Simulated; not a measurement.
# Simulated STM of Rh(321)

What would an STM show on Rh(321) at several biases?

Program: an electronic-structure code. Level of theory: plane-wave DFT, PBE, built-in PAW, in the first sound run; inputs show where later runs differ. Results are calculated unless marked as measured.

### 1. The structure

The cell holds 18 atoms: 18 Rh. Its edges and angles: a = 4.654 Å, b = 6.008 Å, c = 25.633 Å, α = 90.0°, β = 90.0°, γ = 105.0°. Vacuum lies along c.

### 2. Relaxing the slab

The structure is relaxed first, because levels and dipoles at a surface follow the positions of the outer atoms.

Contents of input.yaml:

```yaml
crystal:
  lattice:
    - [4.65403051, 0.0, 0.0]
    - [-1.5513435, 5.80459588, 0.0]
    - [0.0, 0.0, 25.6325381138]
  atoms:
    - { symbol: Rh, position: [0.28571429, 0.35714286, 0.3316097673] }
    - { symbol: Rh, position: [0.71428571, 0.14285714, 0.3514203829] }
    - { symbol: Rh, position: [0.14285714, 0.92857143, 0.3712309985] }
    - { symbol: Rh, position: [0.57142857, 0.71428571, 0.3910416142] }
    - { symbol: Rh, position: [0.0, 0.5, 0.4108522298] }
    - { symbol: Rh, position: [0.42857143, 0.28571429, 0.4306628454] }
    - { symbol: Rh, position: [0.85714286, 0.07142857, 0.450473461] }
    - { symbol: Rh, position: [0.28571429, 0.85714286, 0.4702840766] }
    - { symbol: Rh, position: [0.71428571, 0.64285714, 0.4900946922] }
    - { symbol: Rh, position: [0.14285714, 0.42857143, 0.5099053078] }
    - { symbol: Rh, position: [0.57142857, 0.21428571, 0.5297159234] }
    - { symbol: Rh, position: [0.0, 0.0, 0.549526539] }
    - { symbol: Rh, position: [0.42857143, 0.78571429, 0.5693371546] }
    - { symbol: Rh, position: [0.85714286, 0.57142857, 0.5891477702] }
    - { symbol: Rh, position: [0.28571429, 0.35714286, 0.6089583858] }
    - { symbol: Rh, position: [0.71428571, 0.14285714, 0.6287690015] }
    - { symbol: Rh, position: [0.14285714, 0.92857143, 0.6485796171] }
    - { symbol: Rh, position: [0.57142857, 0.71428571, 0.6683902327] }
kpoints:
  mp_grid: { grid: [6, 5, 1] }
hamiltonian:
  xc: pbe
scf:
  occupations: { method: fermi_dirac, width: 0.1 }
  convergence: { dr2_threshold: 1.0e-08 }
efield:
  axis: 3
  dipole_correction: true
  ramp_position: 0.97
  ramp_width: 0.06
relax:
  f_tol: 0.015
  max_steps: 90
  constraints: [{ sites: [0, 1, 2, 3, 4, 5] }]
output:
  write_potential: true
  write_density: true
  volumetric_format: npy
```

Run with:

```sh
$ dft run input.yaml --threads 8 --pin off --max-ram 12288MiB --backend cpu --events-out ev --progress --plain --runs-dir out
```

Numbers of over 12 decimals in the logs are rounded to 6 here.

Output:

```text
Engine: dft, aarch64-unknown-linux-gnu
Pseudopotentials: kind: paw
Pseudopotential: Rh, paw, valence charge 17, recommended cutoff 420 eV (normal), Rh.paw
Functional definition: PBE
  parameter kappa = 0.804
  parameter beta = 0.066725
  exchange = pbe_x(kappa = kappa, mu = beta*pi^2/3)
  correlation = pbe_c(beta = beta)
Crystal: 18 atoms, lattice volume = 692.457 Å³
Basis set: ecut = 420 eV, 13461 PW (Γ), exchange–correlation on 64×90×360 points (8 copies of the dense FFT grid, shifted against one another)
Bands: 184, of which v1, the nominal top of the filled ones, is band 153 counted from 1 (152 counted from 0)
Symmetry: 1 space group operations
k-points: 16 of 30 (time reversal used)
Non-local potential: Rh, projectors of the file, l = 0: 3, l = 1: 2, l = 2: 2, l = 3: 1
PAW form: soft (Blöchl's): semilocal exchange-correlation on the pseudo side does not see the compensation charge
PAW one-centre angular grid: Rh, 590 points (default); XC on 64 Gauss nodes
Initial density: superposition of atomic densities (neutral atoms: chi_scale 0, normalization atom), corrected by the library's trained network
Initial wavefunctions: pseudopotential atomic-orbital guess
Functional: x = pbe(κ = 0.804, μ = 0.219515), c = pbe(β = 0.066725)
SCF iter   1: F=—  HF=-115243.991819 eV  |F-HF|=—  |Δ(HF+E_count)|=         —  Δρ=5.60e-3  dr2=5.24e-1  ethr=1.77e-3  p=0.000 e·Å  D=1.49e-10 V/Å  ΔV_dip=-0.00 eV  dr2_dipole=1.75e-7  V_vac-E_F(+/−)=4.49/4.49 eV  ⟨swp⟩=8.2  Hψ=13468  notcnv=0  defer=64
efield: sawtooth ramp at fractional position 0.9700 (set: `efield.ramp_position`, or a place that a band, a saddle search or an elastic batch's reference lends), width 0.0600; the density the first Hamiltonian is built on has a dipole p = 0.000 e·Å; the dipole correction subtracts the counter field D = 1.49e-10 V/Å, which shifts the + side's vacuum level by -0.00 eV against the − side's; the planar-averaged density in the ramp window peaks in size at 1.3e-5 e/Å³
preconditioner: auto → LDOS  [metal: Δε(μ)=0.004 eV  Ē_g=5.162 eV  σ=0.100 eV  W_gap=0.01  n_scr=166 (ndim 8)  ℏωp=18.0 eV  f_vac=0.579  D(μ)=30.30/eV (n_scr^D=246)  β→1.0]
SCF iter   2: F=—  HF=-115243.983209 eV  |F-HF|=—  |Δ(HF+E_count)|=   8.61e-3  Δρ=2.29e-3  dr2=1.95e-2  ethr=1.71e-4  p=0.000 e·Å  D=5.86e-6 V/Å  ΔV_dip=-0.00 eV  dr2_dipole=8.63e-7  V_vac-E_F(+/−)=4.68/4.68 eV  ⟨swp⟩=2.1  Hψ=3484  notcnv=0  defer=102
SCF iter   3: F=—  HF=-115243.979599 eV  |F-HF|=—  |Δ(HF+E_count)|=   3.61e-3  Δρ=8.98e-4  dr2=8.27e-3  ethr=6.38e-6  p=-0.000 e·Å  D=-2.24e-6 V/Å  ΔV_dip=0.00 eV  dr2_dipole=2.65e-8  V_vac-E_F(+/−)=4.67/4.67 eV  ⟨swp⟩=3.9  Hψ=7996  notcnv=0  defer=102
SCF iter   4: F=—  HF=-115243.978441 eV  |F-HF|=—  |Δ(HF+E_count)|=   1.16e-3  Δρ=2.67e-4  dr2=5.65e-4  ethr=2.70e-6  p=-0.000 e·Å  D=-1.29e-6 V/Å  ΔV_dip=0.00 eV  dr2_dipole=2.07e-8  V_vac-E_F(+/−)=4.68/4.68 eV  ⟨swp⟩=2.1  Hψ=4127  notcnv=0  defer=102
SCF iter   5: F=—  HF=-115243.978425 eV  |F-HF|=—  |Δ(HF+E_count)|=   1.59e-5  Δρ=7.18e-5  dr2=5.46e-5  ethr=1.85e-7  p=-0.000 e·Å  D=-5.21e-7 V/Å  ΔV_dip=0.00 eV  dr2_dipole=4.43e-10  V_vac-E_F(+/−)=4.68/4.68 eV  ⟨swp⟩=2.2  Hψ=4255  notcnv=0  defer=102
SCF iter   6: F=—  HF=-115243.978456 eV  |F-HF|=—  |Δ(HF+E_count)|=   3.11e-5  Δρ=2.62e-5  dr2=8.90e-6  ethr=1.78e-8  p=-0.000 e·Å  D=-5.99e-7 V/Å  ΔV_dip=0.00 eV  dr2_dipole=4.59e-12  V_vac-E_F(+/−)=4.68/4.68 eV  ⟨swp⟩=2.0  Hψ=4214  notcnv=0  defer=102
SCF iter   7: F=—  HF=-115243.978458 eV  |F-HF|=—  |Δ(HF+E_count)|=   1.41e-6  Δρ=9.02e-6  dr2=7.93e-7  ethr=2.91e-9  p=-0.000 e·Å  D=-1.22e-7 V/Å  ΔV_dip=0.00 eV  dr2_dipole=8.15e-10  V_vac-E_F(+/−)=4.68/4.68 eV  ⟨swp⟩=2.0  Hψ=4199  notcnv=0  defer=102
SCF iter   8: F=—  HF=-115243.978459 eV  |F-HF|=—  |Δ(HF+E_count)|=   9.87e-7  Δρ=3.44e-6  dr2=1.12e-7  ethr=2.59e-10  p=-0.000 e·Å  D=-9.90e-8 V/Å  ΔV_dip=0.00 eV  dr2_dipole=6.10e-11  V_vac-E_F(+/−)=4.68/4.68 eV  ⟨swp⟩=3.0  Hψ=5150  notcnv=0  defer=102
SCF iter   9: F=—  HF=-115243.978459 eV  |F-HF|=—  |Δ(HF+E_count)|=   2.19e-7  Δρ=1.19e-6  dr2=1.49e-8  ethr=3.65e-11  p=-0.000 e·Å  D=-1.90e-8 V/Å  ΔV_dip=0.00 eV  dr2_dipole=7.84e-12  V_vac-E_F(+/−)=4.68/4.68 eV  ⟨swp⟩=2.0  Hψ=4160  notcnv=0  defer=102
SCF iter  10: F=-115243.978459 eV  HF=-115243.978459 eV  |F-HF|=1.36e-8  |Δ(HF+E_count)|=   4.24e-8  Δρ=3.89e-7  dr2=1.51e-9  ethr=3.27e-12  p=0.000 e·Å  D=2.15e-10 V/Å  ΔV_dip=-0.00 eV  dr2_dipole=2.97e-13  V_vac-E_F(+/−)=4.68/4.68 eV  ⟨swp⟩=9.0  Hψ=19633  notcnv=0
SCF 1 converged in 10 iterations: F = -115243.978459 eV  dr2 = 1.51e-9
  greatest PAW one-centre occupation: 1.000 electrons in one spin orbital (limit 2), on the Rh atom at site 8 (counted from 0), in its partial waves of l = 0
relax step   1: F+E_penalty+E_count = -115243.97845885 eV  Δ(F+E_penalty+E_count) = +0.000e0 eV  max|allowed force component| = 8.733e-1 eV/Å  Δτ_max = 0.0000 Å  (10 SCF iters, accepted)
Initial density: handed on by an earlier stage of this run
Initial wavefunctions: those handed on with the density
iter 1 solved again at ethr=7.08e-4 eV; its pass at ethr=3.10e-3 eV (dr2=2.17e0 eV) is discarded
SCF iter   1: F=—  HF=-115244.114046 eV  |F-HF|=—  |Δ(HF+E_count)|=         —  Δρ=1.03e-2  dr2=1.93e0  ethr=7.08e-4  p=-0.000 e·Å  D=-1.07e-8 V/Å  ΔV_dip=0.00 eV  dr2_dipole=4.22e-1  V_vac-E_F(+/−)=4.66/4.66 eV  ⟨swp⟩=1.0  Hψ=9393  notcnv=0  defer=102
efield: sawtooth ramp at fractional position 0.9700 (set: `efield.ramp_position`, or a place that a band, a saddle search or an elastic batch's reference lends), width 0.0600; the density the first Hamiltonian is built on has a dipole p = -0.000 e·Å; the dipole correction subtracts the counter field D = -1.07e-8 V/Å, which shifts the + side's vacuum level by +0.00 eV against the − side's; the planar-averaged density in the ramp window peaks in size at 8.9e-7 e/Å³
preconditioner: auto → LDOS  [metal: Δε(μ)=0.003 eV  Ē_g=5.195 eV  σ=0.100 eV  W_gap=0.01  n_scr=166 (ndim 8)  ℏωp=18.0 eV  f_vac=0.582  D(μ)=30.56/eV (n_scr^D=254)  β→1.0]
SCF iter   2: F=—  HF=-115244.055436 eV  |F-HF|=—  |Δ(HF+E_count)|=   5.86e-2  Δρ=3.64e-3  dr2=6.02e-2  ethr=6.32e-4  p=-0.002 e·Å  D=-5.71e-4 V/Å  ΔV_dip=0.01 eV  dr2_dipole=1.64e-5  V_vac-E_F(+/−)=4.70/4.69 eV  ⟨swp⟩=2.2  Hψ=3016  notcnv=0  defer=102
SCF iter   3: F=—  HF=-115244.059411 eV  |F-HF|=—  |Δ(HF+E_count)|=   3.97e-3  Δρ=2.33e-3  dr2=3.44e-2  ethr=1.97e-5  p=-0.002 e·Å  D=-5.47e-4 V/Å  ΔV_dip=0.01 eV  dr2_dipole=1.28e-3  V_vac-E_F(+/−)=4.70/4.68 eV  ⟨swp⟩=3.0  Hψ=6455  notcnv=0  defer=102
[...]
efield: sawtooth ramp at fractional position 0.9700 (set: `efield.ramp_position`, or a place that a band, a saddle search or an elastic batch's reference lends), width 0.0600; the density the first Hamiltonian is built on has a dipole p = -0.005 e·Å; the dipole correction subtracts the counter field D = -1.30e-3 V/Å, which shifts the + side's vacuum level by +0.03 eV against the − side's; the planar-averaged density in the ramp window peaks in size at 6.9e-7 e/Å³
preconditioner: auto → LDOS  [metal: Δε(μ)=0.005 eV  Ē_g=5.186 eV  σ=0.100 eV  W_gap=0.01  n_scr=166 (ndim 8)  ℏωp=18.0 eV  f_vac=0.581  D(μ)=30.38/eV (n_scr^D=246)  β→1.0]
SCF iter   2: F=—  HF=-115244.073786 eV  |F-HF|=—  |Δ(HF+E_count)|=   2.88e-4  Δρ=5.62e-4  dr2=1.34e-3  ethr=1.94e-6  p=-0.004 e·Å  D=-9.89e-4 V/Å  ΔV_dip=0.03 eV  dr2_dipole=1.45e-5  V_vac-E_F(+/−)=4.71/4.68 eV  ⟨swp⟩=2.9  Hψ=7339  notcnv=0  defer=102
SCF iter   3: F=—  HF=-115244.073460 eV  |F-HF|=—  |Δ(HF+E_count)|=   3.27e-4  Δρ=1.65e-4  dr2=2.30e-4  ethr=4.37e-7  p=-0.004 e·Å  D=-1.11e-3 V/Å  ΔV_dip=0.03 eV  dr2_dipole=8.91e-6  V_vac-E_F(+/−)=4.71/4.68 eV  ⟨swp⟩=2.2  Hψ=4876  notcnv=0  defer=102
SCF iter   4: F=—  HF=-115244.073432 eV  |F-HF|=—  |Δ(HF+E_count)|=   2.77e-5  Δρ=5.63e-5  dr2=2.47e-5  ethr=7.53e-8  p=-0.004 e·Å  D=-1.06e-3 V/Å  ΔV_dip=0.03 eV  dr2_dipole=6.40e-9  V_vac-E_F(+/−)=4.71/4.68 eV  ⟨swp⟩=2.1  Hψ=4217  notcnv=0  defer=102
SCF iter   5: F=—  HF=-115244.073412 eV  |F-HF|=—  |Δ(HF+E_count)|=   2.03e-5  Δρ=1.56e-5  dr2=2.44e-6  ethr=8.06e-9  p=-0.004 e·Å  D=-1.05e-3 V/Å  ΔV_dip=0.03 eV  dr2_dipole=3.01e-9  V_vac-E_F(+/−)=4.71/4.68 eV  ⟨swp⟩=2.9  Hψ=5164  notcnv=0  defer=102
SCF iter   6: F=—  HF=-115244.073413 eV  |F-HF|=—  |Δ(HF+E_count)|=   1.90e-6  Δρ=6.46e-6  dr2=4.60e-7  ethr=7.96e-10  p=-0.004 e·Å  D=-1.04e-3 V/Å  ΔV_dip=0.03 eV  dr2_dipole=1.76e-9  V_vac-E_F(+/−)=4.71/4.68 eV  ⟨swp⟩=2.5  Hψ=4829  notcnv=0  defer=102
SCF iter   7: F=—  HF=-115244.073414 eV  |F-HF|=—  |Δ(HF+E_count)|=   7.10e-7  Δρ=2.18e-6  dr2=5.49e-8  ethr=1.50e-10  p=-0.004 e·Å  D=-1.04e-3 V/Å  ΔV_dip=0.03 eV  dr2_dipole=2.06e-10  V_vac-E_F(+/−)=4.71/4.68 eV  ⟨swp⟩=2.1  Hψ=3969  notcnv=0  defer=102
SCF iter   8: F=-115244.073414 eV  HF=-115244.073414 eV  |F-HF|=2.66e-8  |Δ(HF+E_count)|=   1.40e-7  Δρ=7.37e-7  dr2=6.31e-9  ethr=3.27e-12  p=-0.004 e·Å  D=-1.04e-3 V/Å  ΔV_dip=0.03 eV  dr2_dipole=9.78e-13  V_vac-E_F(+/−)=4.71/4.68 eV  ⟨swp⟩=9.8  Hψ=20085  notcnv=0
SCF 5 converged in 8 iterations: F = -115244.073414 eV  dr2 = 6.31e-9
relax step   5: F+E_penalty+E_count = -115244.07341434 eV  Δ(F+E_penalty+E_count) = -3.619e-4 eV  max|allowed force component| = 1.057e-2 eV/Å  Δτ_max = 0.0068 Å  (8 SCF iters, accepted)
NSCF: frozen V_eff on 16 k-points
the band table was solved once a step of the walk had ended and its energy, with any forces and stress, was formed, with the checks that follow a solve (13091 applications of the Hamiltonian). They found nothing against the state; the energy, forces and stress were not computed again (output.eigenvalues in the input reference)
WARN: The input density's exchange-correlation potential varies sharply where the density is thin. Do not read a vacuum level from v_tot or v_xc, or from such a field of the output density. On a cell that repeats whose density bears no net charge and no dipole along the vacuum's axis use v_es (v_loc + v_h of the components); under efield.dipole_correction with no amplitude use v_es + v_field, which holds any external [...]
SCF converged after 8 iterations
Free energy (F): -115244.073414 eV
Harris-Foulkes:  -115244.073414 eV  (|F-HF|=2.66e-8)
Internal energy: -115243.063869 eV  (E = F + TS)
E sigma→0 (E₀):  -115243.568641 eV
Entropy (-TS):   -1.009546 eV (-56.086 meV/atom)
Fermi energy:    4.966822 eV
Dipole field:    D = -0.001038 V/Å  (p = -0.003971 e·Å, saw-weighted, corrected)
Work function:   Φ+ = 4.7115 eV   Φ− = 4.6849 eV
Levels:          The Fermi level and band energies are counted from a zero that moves with the ramp; work functions are not
--- Per-component energies (eV) ---
  E_band       = -6775.174932
  E_kinetic    = 10304.379907
  E_local      = -580890.414649  (includes V_loc(G=0)·N_el)
  E_nonlocal   = 6400.097517
  E_hartree    = 283647.165574
  E_xc         = -3979.816039
  E_vxc        = -4994.122241  (∫ρ·V_xc dr)
  E_paw        = -64570.561010  (= ΣΔE_a)
  E_vpaw       = -4889.459953  (= ΣTr[D̂ρ^β])
  E_aug_tail   = 0.015413  (compensation charges beyond the density's cutoff)
  E_efield     = 0.000002  (sawtooth field / dipole correction)
  E_vefield    = 0.002556  (∫n·V_field dr)
  E_ewald      = 233846.069416
  E_smearing   = -1.009546  (= −TS)
  E_closure    = -0.000000  (closes the sum)
  Σ components = -115244.073414   (vs F -115244.073414, Δ=0.00e0)
--- Forces (eV/Å), atoms counted from 1 ---
  atom   1  Rh     0.05104752    -0.24964854     0.89425272
  atom   2  Rh     0.05392386     0.06996348     0.32394406
  atom   3  Rh    -0.05710403     0.24719540    -0.07598821
  atom   4  Rh     0.01659902    -0.07246948    -0.31147283
  atom   5  Rh    -0.00899501     0.09687502    -0.47117083
  atom   6  Rh    -0.05625029    -0.09189640    -0.37168521
  atom   7  Rh    -0.00467641     0.00378046    -0.00111227
  atom   8  Rh     0.00202385     0.00623143     0.00333495
  atom   9  Rh    -0.00140140     0.00349156     0.00226932
  atom  10  Rh    -0.00268952    -0.00187782    -0.00155674
  atom  11  Rh     0.00212447    -0.01056895    -0.00465367
  atom  12  Rh     0.00651017     0.00242956     0.00227932
  atom  13  Rh     0.00202148    -0.00598730    -0.00724169
  atom  14  Rh    -0.00296328    -0.00525872     0.00509953
  atom  15  Rh    -0.00048213     0.00175387     0.00409640
  atom  16  Rh     0.00135572     0.00792864     0.00690207
  atom  17  Rh     0.00091542    -0.00242267     0.00322978
  atom  18  Rh    -0.00196450     0.00049191    -0.00051292
  max |Σ_I F_I| component: 1.38e-5 eV/Å
--- Band table (eV; the first three rows and the last of 16) ---
  k-point 0: bands = [... 149 lower, 4.7814, 4.7968, 4.8673, 4.9265, 5.0026, 5.0173, 5.1098, 5.1476, ... 27 higher]
  k-point 1: bands = [... 149 lower, 4.6661, 4.7511, 4.8336, 4.8986, 4.9686, 5.0630, 5.1254, 5.1774, ... 27 higher]
  k-point 2: bands = [... 149 lower, 4.7047, 4.7512, 4.8881, 4.9307, 5.0138, 5.0566, 5.1176, 5.2225, ... 27 higher]
  k-point 15: bands = [... 149 lower, 4.8733, 4.9896, 5.0510, 5.0986, 5.1173, 5.2178, 5.2729, 5.3029, ... 27 higher]
--- Relaxed structure (5 steps of the walk, 4 accepted, 0 SCFs on fresh bases) ---
  F+E_penalty+E_count = -115244.07341434 eV   max|allowed force component| = 1.057e-2 eV/Å
  atoms:
    - { symbol: Rh, position: [0.285714, 0.357143, 0.331610] }
    - { symbol: Rh, position: [0.71428571, 0.142857, 0.3514203829] }
    - { symbol: Rh, position: [0.142857, 0.92857143, 0.3712309985] }
    - { symbol: Rh, position: [0.571429, 0.714286, 0.391042] }
    - { symbol: Rh, position: [-2.7755575615628914e-17, 0.500000, 0.4108522298] }
    - { symbol: Rh, position: [0.428571, 0.28571429, 0.430663] }
    - { symbol: Rh, position: [0.856513, 0.067173, 0.450774] }
    - { symbol: Rh, position: [0.283704, 0.853064, 0.471228] }
    - { symbol: Rh, position: [0.712707, 0.638103, 0.490440] }
    - { symbol: Rh, position: [0.143289, 0.428590, 0.511014] }
    - { symbol: Rh, position: [0.571367, 0.213926, 0.529709] }
    - { symbol: Rh, position: [-0.00133416, -0.000176574, 0.549430] }
    - { symbol: Rh, position: [0.428080, 0.782751, 0.570333] }
    - { symbol: Rh, position: [0.856846, 0.563376, 0.591929] }
    - { symbol: Rh, position: [0.283715, 0.353460, 0.611258] }
    - { symbol: Rh, position: [0.713071, 0.137160, 0.629444] }
    - { symbol: Rh, position: [0.139468, 0.924452, 0.647642] }
    - { symbol: Rh, position: [0.569537, 0.716353, 0.665622] }
```

The job ended after 3.7 min (8 threads of Arm Neoverse V1, shared host; peak memory 5 GiB).

Step by step:

| step | energy less that of the first step (eV) | largest force component (eV/Å) |
| --- | --- | --- |
| 1 | 0.0000 | 0.8733 |
| 2 | -0.0756 | 0.5736 |
| 3 | -0.0946 | 0.0411 |
| 4 | -0.0879 | 0.1893 |
| 5 | -0.0950 | 0.0106 |

Relaxation step 4 was tried and not accepted.

The atoms that moved most (Å):

| atom | dx | dy | dz | length |
| --- | --- | --- | --- | --- |
| Rh14 | 0.011 | -0.047 | 0.071 | 0.086 |
| Rh18 | -0.012 | 0.012 | -0.071 | 0.073 |
| Rh15 | -0.004 | -0.021 | 0.059 | 0.063 |
| Rh16 | 0.003 | -0.033 | 0.017 | 0.037 |
| Rh17 | -0.009 | -0.024 | -0.024 | 0.035 |
| Rh8 | -0.003 | -0.024 | 0.024 | 0.034 |
| Rh13 | 0.002 | -0.017 | 0.026 | 0.031 |
| Rh9 | 0.000 | -0.028 | 0.009 | 0.029 |

Final coordinates:

```cif
data_structure
_symmetry_space_group_name_H-M 'P 1'
_symmetry_Int_Tables_number 1
_cell_length_a 4.6540
_cell_length_b 6.0083
_cell_length_c 25.6325
_cell_angle_alpha 90.000
_cell_angle_beta 90.000
_cell_angle_gamma 104.963
_cell_volume 692.46
loop_
_atom_site_label
_atom_site_type_symbol
_atom_site_fract_x
_atom_site_fract_y
_atom_site_fract_z
_atom_site_occupancy
Rh1 Rh 0.28571 0.35714 0.33161 1
Rh2 Rh 0.71429 0.14286 0.35142 1
Rh3 Rh 0.14286 0.92857 0.37123 1
Rh4 Rh 0.57143 0.71429 0.39104 1
Rh5 Rh 0.00000 0.50000 0.41085 1
Rh6 Rh 0.42857 0.28571 0.43066 1
Rh7 Rh 0.85651 0.06717 0.45077 1
Rh8 Rh 0.28370 0.85306 0.47123 1
Rh9 Rh 0.71271 0.63810 0.49044 1
Rh10 Rh 0.14329 0.42859 0.51101 1
Rh11 Rh 0.57137 0.21393 0.52971 1
Rh12 Rh 0.99867 0.99982 0.54943 1
Rh13 Rh 0.42808 0.78275 0.57033 1
Rh14 Rh 0.85685 0.56338 0.59193 1
Rh15 Rh 0.28371 0.35346 0.61126 1
Rh16 Rh 0.71307 0.13716 0.62944 1
Rh17 Rh 0.13947 0.92445 0.64764 1
Rh18 Rh 0.56954 0.71635 0.66562 1
```

This step gave:

| Quantity | Value |
| --- | --- |
| energy at zero smearing | -115243.5686 eV |
| work function, upper face | 4.711 eV |
| work function, lower face | 4.685 eV |
| dipole along the normal | -0.003971 e·Å |
| step between the vacuum levels | 0.02660 eV |

The relaxation took 5 steps and lowered the energy by 0.095 eV; the largest force on the free atoms ends at 0.011 eV/Å.

The work function of the upper face is 4.71 eV.

(Continued in part 2 of 3.)

[Logs are printed without paths, hosts, clocks, repeated set-up lines and the standing remarks that a program may print on its own settings, such as how far it seeks lower states.]

[Hosts, paths, dates, database ids (printed as entryN), source tags and the programs' standing remarks are cut or masked in the printed files.]
